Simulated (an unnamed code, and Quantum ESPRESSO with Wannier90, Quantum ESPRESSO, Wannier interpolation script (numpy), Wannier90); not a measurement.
# Do two codes agree on the Hall response of 2H TaSSe monolayer?

The same cell of 2H TaSSe monolayer goes through two programs. Which numbers are robust?

Program: unnamed code, and Quantum ESPRESSO with Wannier90. Level of theory: PBE, plane waves, spinors with spin–orbit coupling; Wannier interpolation. Results are calculated unless marked as measured.

**1. Starting point**

The cell holds 3 atoms: 1 Ta, 1 S and 1 Se. Cell: a = 3.599 Å, b = 3.599 Å, c = 16.660 Å, α = 90.0°, β = 90.0°, γ = 120.0°. own sheet built from covalent radii, 13 A of vacuum; start for a relaxation. Vacuum lies along c.

 

**2. Coarse relaxation**

The built sheet is only a guess, so atoms and in-plane cell are relaxed first, cheaply: no spin–orbit coupling and a coarse mesh. The height of the cell is held.

input.yaml reads:

```yaml
crystal:
  lattice:
    - [3.59905, 0.0, 0.0]
    - [-1.799525, 3.116869, 0.0]
    - [0.0, 0.0, 16.66]
  atoms:
    - { symbol: Ta, position: [0.0, 0.0, 0.50445554] }
    - { symbol: S, position: [0.33333333, 0.66666667, 0.60746809] }
    - { symbol: Se, position: [0.33333333, 0.66666667, 0.38807637] }
kpoints:
  mp_grid: { grid: [6, 6, 1] }
scf:
  occupations: { method: fermi_dirac, width: 0.05 }
  max_iter: 100
hamiltonian:
  xc: pbe
relax:
  adjacent_minimum: "off"
  f_tol: 0.05
  max_steps: 40
  cell: { fix: [c, alpha, beta] }
```

The run is started by

```console
dft run input.yaml --threads 4 --pin off --max-ram 10240MiB --backend cpu --events-out ev --progress --plain --runs-dir out
```

Numbers of over 12 decimals in the logs are rounded to 6 here.

The log of the run:

```text
Engine: dft, aarch64-unknown-linux-gnu
Pseudopotentials: kind: paw
Pseudopotential: Ta, paw, valence charge 13, recommended cutoff 420 eV (normal), Ta.paw
Pseudopotential: S, paw, valence charge 6, recommended cutoff 420 eV (normal), S.paw
Pseudopotential: Se, paw, valence charge 16, recommended cutoff 420 eV (normal), Se.paw
Functional definition: PBE
  parameter kappa = 0.804
[...]
F+E_penalty+E_count = -16306.21579269 eV   max|allowed force component| = 3.630e-3 eV/Å   (the final SCF, on the basis selected at the relaxed cell)
  cell:  # Å, volume = 167.3918 Å³
    - [3.406154, 0.0, 0]
    - [-1.703077, 2.949816, 0]
    - [0, 0, 16.66]
  atoms:
    - { symbol: Ta, position: [-3.700743401630845e-17, -2.4671622953265837e-17, 0.504380] }
    - { symbol: S, position: [0.333333, 0.666667, 0.594921] }
    - { symbol: Se, position: [0.333333, 0.666667, 0.400699] }
[key lines of the parts left out:]
SCF converged after 7 iterations
Free energy (F): -16306.215793 eV
Fermi energy:    0.381568 eV
P = ⅓ Tr σ = -0.0235 GPa (-0.235 kbar)
```

It took 4.4 s on 4 threads of Arm Neoverse V2, shared host; peak memory 0.45 GiB; 15 s of CPU time.

Relaxation path:

| step | energy less that of the first step (eV) | largest force component (eV/Å) | pressure (GPa) | volume (Å³) |
| --- | --- | --- | --- | --- |
| 1 | 0.0000 | 3.0212 | -7.03 | 186.89 |
| 2 | -0.9378 | 0.8353 | -3.33 | 181.95 |
| 3 | -1.1114 | 0.7231 | 1.53 | 164.44 |
| 4 | -1.1385 | 0.1398 | -0.25 | 167.55 |
| 5 | -1.1395 | 0.0034 | -0.02 | 167.39 |
| 6* | -1.1388 | 0.0036 | -0.02 | 167.39 |

Relaxation steps marked * repeat the geometry before them on a plane-wave basis chosen anew for their cell, so energy and pressure can jump there.

The run keeps the 6 symmetry operations that it works with, so distortions that break them were not tested.

| cell as run | before | after | change |
| --- | --- | --- | --- |
| a (Å) | 3.599 | 3.406 | -5.4 % |
| b (Å) | 3.599 | 3.406 | -5.4 % |

The atoms that moved most (Å, along periodic axes as changes of fractional coordinates times the final cell, across vacuum about the mean position):

| atom | dx | dy | dz | length |
| --- | --- | --- | --- | --- |
| Se3 | 0.000 | 0.000 | 0.210 | 0.210 |
| S2 | 0.000 | 0.000 | -0.209 | 0.209 |

The relaxed structure:

```cif
data_structure
_symmetry_space_group_name_H-M 'P 1'
_symmetry_Int_Tables_number 1
_cell_length_a 3.4062
_cell_length_b 3.4062
_cell_length_c 16.6600
_cell_angle_alpha 90.000
_cell_angle_beta 90.000
_cell_angle_gamma 120.000
_cell_volume 167.39
loop_
_atom_site_label
_atom_site_type_symbol
_atom_site_fract_x
_atom_site_fract_y
_atom_site_fract_z
_atom_site_occupancy
Ta1 Ta 0.00000 0.00000 0.50438 1
S2 S 0.33333 0.66667 0.59492 1
Se3 Se 0.33333 0.66667 0.40070 1
```

**3. Relaxation**

A finer mesh and a tighter force limit finish the relaxation; a new start also renews the basis for the changed cell.

input.yaml reads:

```yaml
crystal:
  lattice:
    - [3.4061536953, 0.0, 0.0]
    - [-1.7030768476, 2.9498156293, 0.0]
    - [0.0, 0.0, 16.66]
  atoms:
    - { symbol: Ta, position: [0.0, 0.0, 0.5043796817] }
    - { symbol: S, position: [0.3333333333, 0.6666666667, 0.5949209328] }
    - { symbol: Se, position: [0.3333333333, 0.6666666667, 0.4006993855] }
kpoints:
  mp_grid: { grid: [8, 8, 1] }
scf:
  occupations: { method: fermi_dirac, width: 0.05 }
  max_iter: 100
hamiltonian:
  xc: pbe
relax:
  adjacent_minimum: "off"
  f_tol: 0.01
  max_steps: 60
  cell: { fix: [c, alpha, beta] }
```

The log of the run:

```text
[...]
Crystal: 3 atoms, lattice volume = 167.392 Å³
Basis set: ecut = 420 eV, 3271 PW (Γ), exchange–correlation on 48×48×240 points (8 copies of the dense FFT grid, shifted against one another)
Bands: 22, of which v1, the nominal top of the filled ones, is band 18 counted from 1 (17 counted from 0)
Symmetry: 6 space group operations
[...]
k-points: 10 of 64 (time reversal used)
[...]
P = ⅓ Tr σ = 0.0002 GPa (0.002 kbar)
--- Relaxed structure (3 steps of the walk, 2 accepted, 1 SCFs on fresh bases) ---
[...]
cell:  # Å, volume = 167.4755 Å³
    - [3.407005, -2.887467087350102e-11, 0]
    - [-1.703503, 2.950553, 0]
    - [0, 0, 16.66]
  atoms:
    - { symbol: Ta, position: [0, -3.700981549826899e-17, 0.504367] }
    - { symbol: S, position: [0.333333, 0.666667, 0.594861] }
    - { symbol: Se, position: [0.333333, 0.666667, 0.400772] }
[key lines of the parts left out:]
SCF converged after 5 iterations
Free energy (F): -16306.209983 eV
Fermi energy:    0.355684 eV
```

Elapsed: 3.1 s, on 4 threads; peak memory 0.43 GiB.

Little changed from the start: no atom moved by 0.005 Å and no cell edge by 0.1 %.

**4. SCF on spinors, the unnamed code**

Without spin–orbit coupling the spin Hall conductivity of a non-magnetic crystal vanishes, so the run uses two-component states. It also sets the energy scale for the windows of the Wannier step. A path through the zone is solved too, as a test for the model.

input.yaml reads:

```yaml
crystal:
  lattice:
    - [3.4070054405, 0.0, 0.0]
    - [-1.7035027202, 2.9505532623, 0.0]
    - [0.0, 0.0, 16.66]
  atoms:
    - { symbol: Ta, position: [0.0, 0.0, 0.5043665257] }
    - { symbol: S, position: [0.3333333333, 0.6666666667, 0.5948614816] }
    - { symbol: Se, position: [0.3333333333, 0.6666666667, 0.4007719926] }
kpoints:
  mp_grid: { grid: [7, 7, 1] }
  band_path:
    path:
      - [0.0, 0.0, 0.0]
      - [0.5, 0.0, 0.0]
      - [0.3333333333, 0.3333333333, 0.0]
      - [0.0, 0.0, 0.0]
    npoints: 15
scf:
  occupations: { method: fermi_dirac, width: 0.05 }
  n_extra_bands: 13
  max_iter: 120
hamiltonian:
  xc: pbe
magnetization:
  noncollinear: true
  spin_orbit: true
output:
  write_bands: true
  eigenvalues: true
checkpoint:
  write: ck
```

The log of the run:

```text
[...]
non-collinear run that drives no moment, with spin-orbit: no starting moment large enough to seed its density (crystal.atoms[].spin), no starting occupations that ask for one, no magnetisation constraint and no magnetic field, so the semilocal B_xc is pinned to zero
Crystal: 3 atoms, lattice volume = 167.475 Å³
Basis set: ecut = 420 eV, 3295 PW (Γ)
[...]
k-point 0: bands = [... 31 lower, -0.6525, -0.4616, -0.4616, 1.2960, 1.2960, 3.4180, 3.4180, 3.5150, ... 9 higher]
  k-point 1: bands = [... 31 lower, -0.8753, -0.6774, -0.6474, 0.9807, 0.9934, 3.0245, 3.1643, 3.3578, ... 9 higher]
  k-point 2: bands = [... 31 lower, -1.1176, -0.8589, -0.8229, 0.1660, 0.1832, 3.0407, 3.2293, 3.3628, ... 9 higher]
  k-point 7: bands = [... 31 lower, -2.3674, -1.3015, -1.2722, 0.5850, 0.8877, 2.8181, 2.8946, 4.0885, ... 9 higher]
[key lines of the parts left out:]
SCF converged after 9 iterations
Magnetization: |M| = 0.0000 μB,  M = (+0.0000, +0.0000, +0.0000) μB
Free energy (F): -16328.956362 eV
Fermi energy:    0.378273 eV
```

Run time: 16 s. Hardware: 4 threads; peak memory 0.95 GiB; 61 s of CPU time.

Numbers from this step:

* Fermi energy: 0.3783 eV

The run, held to time reversal, converged; its Fermi energy lies at 0.38 eV on this program's zero.

**5. Topological invariants**

The run restarts from the converged density, follows the filled states over planes of the zone, and reads parities where the symmetry of the state allows it.

input.yaml, the sections that differ from step 4:

```yaml
kpoints:
  mp_grid: { grid: [7, 7, 1] }
checkpoint:
  read: ck
output:
  topological_invariants: true
# crystal, scf, hamiltonian, magnetization: as in step 4
```

The log of the run:

```text
[...]
Crystal: 3 atoms, lattice volume = 167.475 Å³
Basis set: ecut = 420 eV, 3295 PW (Γ)
Bands: 48, of which v1, the nominal top of the filled ones, is band 35 counted from 1 (34 counted from 0)
Symmetry: 6 space group operations + 6 with time reversal
[...]
k-points: 8 of 49 (time reversal used)
[...]
smallest direct gap kept (no minimum is searched for): 0 eV, known to 1.9e-4 eV, at k = (0.0000, 0.0000, 0.0000) in reciprocal vectors
  plane       ν
  k3 = 0      –   in a cell that reaches it, or an image of one, bands 35 and 36 touch: smallest gap kept 0 eV, known to 1.9e-4 eV, at k = (0.0000, 0.0000, 0.0000) in reciprocal vectors
[key lines of the parts left out:]
Converged-ψ floor refinement (derivative, response, wavefunction or occupation consumer): ⟨swp⟩=7.4  Hψ=2925  notcnv=0
SCF converged after 3 iterations
Magnetization: |M| = 0.0000 μB,  M = (+0.0000, +0.0000, +0.0000) μB
Free energy (F): -16328.956362 eV
Fermi energy:    0.378308 eV
```

Run time: 40 s. Hardware: 4 threads; peak memory 2.7 GiB; 2.5 min of CPU time.

Planes of the zone:

| normal | place | result |
| --- | --- | --- |
| b3 | centre | bands touch or are unresolved |

With an odd number of electrons, Kramers partners tie the last filled band to the next, so the system conducts and no index is defined.

**6. The Wannier set**

The dense sums are done on a tight-binding model made from this coarse mesh. The frozen window covers the Fermi energy, where the model has to be best; the outer window reaches high to give the trial orbitals states to project on.

Trial orbitals: Ta 6s, Ta 5d, S 3s, S 3p, Se 4s and Se 4p (28 spinor functions). The windows are counted from the Fermi energy of the run before: outer to 11.9 eV above it, frozen to 3.0 eV.

Edit input.yaml of step 5 so:

```diff
@@ -23,2 +23,12 @@
 output:
-  topological_invariants: true
+  wannier:
+    kmesh: [5, 5, 1]
+    projections:
+      - { species: Ta, l: s, shell: 6 }
+      - { species: Ta, l: d, shell: 5 }
+      - { species: S, l: s, shell: 3 }
+      - { species: S, l: p, shell: 3 }
+      - { species: Se, l: s, shell: 4 }
+      - { species: Se, l: p, shell: 4 }
+    seedname: w
+    disentanglement: { window: [-13.83, 12.26], frozen_window: [-13.83, 3.38] }
```

The log of the run:

```text
[...]
Crystal: 3 atoms, lattice volume = 167.475 Å³
Basis set: ecut = 420 eV, 3295 PW (Γ)
Bands: 48, of which v1, the nominal top of the filled ones, is band 35 counted from 1 (34 counted from 0)
Symmetry: 6 space group operations + 6 with time reversal
[...]
k-points: 8 of 49 (time reversal used)
Projection manifold: j_resolved (fully-relativistic pseudo-atomic orbitals)
[...]
k-point 0: bands = [... 31 lower, -0.6525, -0.4615, -0.4615, 1.2960, 1.2960, 3.4181, 3.4181, 3.5150, ... 9 higher]
  k-point 1: bands = [... 31 lower, -0.8753, -0.6773, -0.6474, 0.9808, 0.9935, 3.0246, 3.1644, 3.3578, ... 9 higher]
  k-point 2: bands = [... 31 lower, -1.1175, -0.8589, -0.8229, 0.1661, 0.1832, 3.0407, 3.2294, 3.3629, ... 9 higher]
  k-point 7: bands = [... 31 lower, -2.3674, -1.3015, -1.2722, 0.5850, 0.8877, 2.8182, 2.8946, 4.0886, ... 9 higher]
[key lines of the parts left out:]
SCF converged after 3 iterations
Magnetization: |M| = 0.0000 μB,  M = (+0.0000, +0.0000, +0.0000) μB
Free energy (F): -16328.956362 eV
Fermi energy:    0.378308 eV
```

Elapsed: 14 s, on 4 threads; peak memory 0.93 GiB.

The run warns that some states missed the solver's threshold; the test on the path below shows whether that reached the model.

The run wrote the overlaps, projections and energies for the next step.

**7. Berry-phase sums**

Now the model is summed over the zone. Several meshes show the convergence; the finer ones use the symmetry of the state to skip equivalent points.

A script picks the subspace from the projections, lowers the spread by a short descent, and takes spin and orbital operators from the orthonormalised projections. Pairs of states closer than 0.02 eV are damped in the spin and orbital sums (the key broadening serves the optics alone). Meshes are rounded to multiples of the Wannier mesh, and the results are averaged over the point group, which imposes its zeros and equalities. The tops of the windows are set anew from the energies on the Wannier mesh. The cell holds 16.7 Å along the normal, vacuum included. Logs give S/cm of that cell; tables and results give the sheet's conductance, and components with a current or field along the normal have no meaning.

berry.in reads:

```
seed = w
model = projections
fermi_energy = 0.37827
temperature = 100
threads = 4
electrons = 17
meshes = 55 55 1  120 120 1  175 175 1
reduce_mesh = true
outer_window = -13.83 11.93
frozen_window = -13.83 3.38
subspace_iterations = 15
spread_steps = 150
start = atomic
broadening = 0.05
plane = -0.5 -0.5 -0.0  1 0 0  0 1 0
plane_points = 61
node_window = 0.2
node_mesh = 14
bands_file = bands.tsv
path = 0 0 0  0.5 0 0  0.33333333 0.33333333 0  0 0 0
check_window = 1.5
```

The run is started by

```console
python berry.py berry.in
```

The log of the run:

```text
Wannier interpolation of Berry-phase quantities

 bands 66, functions 28, k-points 25 (5 5 1), neighbours 8
 states in the outer window: 44 to 46; frozen: 18 to 21
 subspace: Omega_I = 39.3751 A^2 after 15 iterations; least singular value of the projections 3.39e-01; spread descent 150 steps; share on the trial orbitals 0.9831
 total spread 46.6197 A^2
   n      centre (A)                     spread (A^2)
   1   -0.0014    0.1258    8.1929     3.2038
   2   -0.0013    0.1254    8.1926     3.2114
   3    0.0008   -0.0167    8.4440     1.8832
   4   -0.0038   -0.0160    8.4417     1.8786
   5    0.0017    0.0894    8.2572     1.7150
   6    0.0016    0.0896    8.2570     1.7156
[...]
sums are averaged over 12 operations of the point group (6 with time reversal)
 Fermi level of the model for 17 electrons at 100 K: 0.3801 eV (+2 meV from the typed one)

 bands on the path within 1.5 eV of the Fermi level: miss against the run's own, r.m.s. 13.6 meV, largest 56 meV (364 levels)
 model ready after 4 s

 anomalous Hall conductivity at the Fermi level (S/cm)
   mesh            T = 0: yz          zx          xy    |  T: yz          zx          xy       seconds   points summed
   55   55    1          0.0         0.0         0.0  |         0.0         0.0         0.0       1.1      3025
  120  120    1          0.0         0.0         0.0  |         0.0         0.0         0.0       0.6      1525
  175  175    1          0.0         0.0         0.0  |         0.0         0.0         0.0       1.0      3000
 mesh 55 55 1: spin Hall z:xy x:yz y:zx     -36.4       1.6       1.5; orbital     194.3      41.4     120.0; Nernst   0.000   0.000   0.000
 mesh 120 120 1: spin Hall z:xy x:yz y:zx     -42.8       1.4       1.2; orbital     194.9      41.3     118.0; Nernst   0.000   0.000   0.000
 mesh 175 175 1: spin Hall z:xy x:yz y:zx     -42.6       1.4       1.2; orbital     195.0      41.2     118.0; Nernst   0.000   0.000   0.000
 largest part removed by the averaging on the shifted mesh 55 55 1 (noise of model and mesh): ahc 0, shc 24, ohc 4

 at the Fermi level, T = 100 K: states below 17.000, density of states 2.633 /eV a cell
[...]
plasma energies xx yy zz (eV):    2.058    2.058    0.000
[...]
spin Hall conductivity ((hbar/e) S/cm); rows current, columns field
   x        42.1        0.0        0.0
             0.0      -42.1        1.4
             0.0       -1.2        0.0
   y         0.0      -42.1       -1.4
           -42.1        0.0        0.0
             1.2        0.0        0.0
   z         0.0      -42.6        0.0
            42.6        0.0        0.0
             0.0        0.0        0.0
 orbital (atom-centred) Hall conductivity ((hbar/e) S/cm); rows current, columns field
   x        42.6        0.0        0.0
             0.0      -42.6       41.2
             0.0     -118.0        0.0
   y         0.0      -42.6      -41.2
           -42.6        0.0        0.0
           118.0        0.0        0.0
   z         0.0      195.0        0.0
          -195.0        0.0        0.0
             0.0        0.0        0.0
 Berry curvature dipole D_ab:   0.0000   0.0011   0.0000  -0.0011   0.0000   0.0000   0.0000   0.0000   0.0000

[...]
curvature map on 61 x 61 points: largest |Omega| x y z (A^2)        1.5        1.6        5.9

 touching points of neighbouring bands within 0.2 eV: 0 found (0 s; the search isn't exhaustive)
    k (fractional)              lower band  E-EF (eV)  Chern number

 done after 8 s
```

It took 8.2 s on 4 threads; peak memory 0.15 GiB.

The model follows the run's bands within 1.5 eV of the Fermi energy to 14 meV r.m.s. and 56 meV at worst, inside the 50 and 400 meV that were set as limits.

On the meshes from coarse to fine the spin Hall component z:xy at 100 K reads -0.157, -0.184 and -0.183 (hbar/e) e²/h. The last step changes it by under 1 %.

T = 100 K, mesh [175, 175, 1]. Spin Hall conductivity, z:xy against shift of the Fermi energy, zero at the neutral filling:

shift of the Fermi energy (eV), spin Hall conductivity, z:xy ((hbar/e) e²/h) and a bar from the least value:
```
    -1.50     -0.732 
    -1.40     -0.184 ############
    -1.30      0.136 ###################
    -1.20     -0.397 #######
    -1.10      0.571 ############################
    -1.00      0.667 ##############################
    -0.90      0.147 ###################
    -0.80      0.009 ################
    -0.65      0.009 ################
    -0.55      0.009 ################
    -0.45      0.019 ################
    -0.35     -0.053 ###############
    -0.25     -0.130 #############
    -0.15     -0.183 ############
    -0.05     -0.200 ###########
     0.00     -0.183 ############
     0.05     -0.151 ############
     0.15     -0.137 #############
     0.25     -0.095 ##############
     0.35     -0.130 #############
     0.45     -0.132 #############
     0.55     -0.094 ##############
     0.65     -0.023 ###############
     0.80      0.107 ##################
     0.90      0.080 #################
     1.00      0.001 ################
     1.10      0.001 ################
     1.20      0.001 ################
     1.30      0.001 ################
     1.40      0.001 ################
     1.50      0.001 ################
```

**8. Self-consistent run, Quantum ESPRESSO**

The second program starts from the same cell.

scf.in reads:

```
&control
  calculation = 'scf', prefix = 'w', outdir = './tmp', pseudo_dir = './pseudo'
/
&system
  ibrav = 0, nat = 3, ntyp = 3
  ecutwfc = 73
  occupations = 'smearing', smearing = 'fd', degauss = 0.003675
  nbnd = 49
  noncolin = .true., lspinorb = .true.
/
&electrons
  conv_thr = 1e-09, mixing_beta = 0.4, mixing_mode = 'plain', electron_maxstep = 100
/
CELL_PARAMETERS angstrom
 3.40700544 -0.00000000 0.00000000
 -1.70350272 2.95055326 -0.00000000
 0.00000000 0.00000000 16.66000000
ATOMIC_SPECIES
 Ta 1.0 Ta.upf
 S 1.0 S.upf
 Se 1.0 Se.upf
ATOMIC_POSITIONS crystal
 Ta -0.00000000 -0.00000000 0.50436653
 S 0.33333333 0.66666667 0.59486148
 Se 0.33333333 0.66666667 0.40077199
K_POINTS automatic
 7 7 1 0 0 0
```

The run is started by

```console
OMP_NUM_THREADS=1 mpirun -n 4 pw.x -nk 4 -in scf.in > scf.out
```

The log of the run:

```text
[excerpt: banner, timings and solver notes left out]
Program PWSCF v.7.5 starts
     bravais-lattice index     =            0
     lattice parameter (alat)  =       6.4383  a.u.
     unit-cell volume          =    1130.1807 (a.u.)^3
     number of atoms/cell      =            3
     number of atomic types    =            3
     number of electrons       =        35.00
     number of Kohn-Sham states=           49
[...]
Called by electrons:
     Called by c_bands:
     Called by *egterg:
     Called by h_psi:
     General routines
     Parallel routines
=------------------------------------------------------------------------------=
   JOB DONE.
=------------------------------------------------------------------------------=
=------------------------------------------------------------------------------=
   JOB DONE.
=------------------------------------------------------------------------------=
[key lines of the parts left out:]
!    total energy              =    -395.17336822 Ry
the Fermi energy is     0.4390 ev
convergence has been achieved in  11 iterations
```

Hardware: 4 MPI ranks.

Numbers from this step:

```yaml
fermi_energy: 0.439 eV
```

The run, held to time reversal, converged; its Fermi energy lies at 0.44 eV on this program's zero.

(Continued in part 2 of 2.)

[Logs and program files are shortened in this print: banners, set-up blocks, solver, clock and traceback lines can be left out without a mark of their own.]

[Logs are printed without paths, hosts, clocks, repeated set-up lines and the standing remarks that a program may print on its own settings, such as how far it seeks lower states.]

[Hosts, paths, dates, database ids (printed as entryN), source tags and the programs' standing remarks are cut or masked in the printed files.]

[Where a cell is said to come from a database of computed structures, the database is the Materials Project.]

[Lattice constants of own cells that a recipe calls measured were typed without a cited source.]
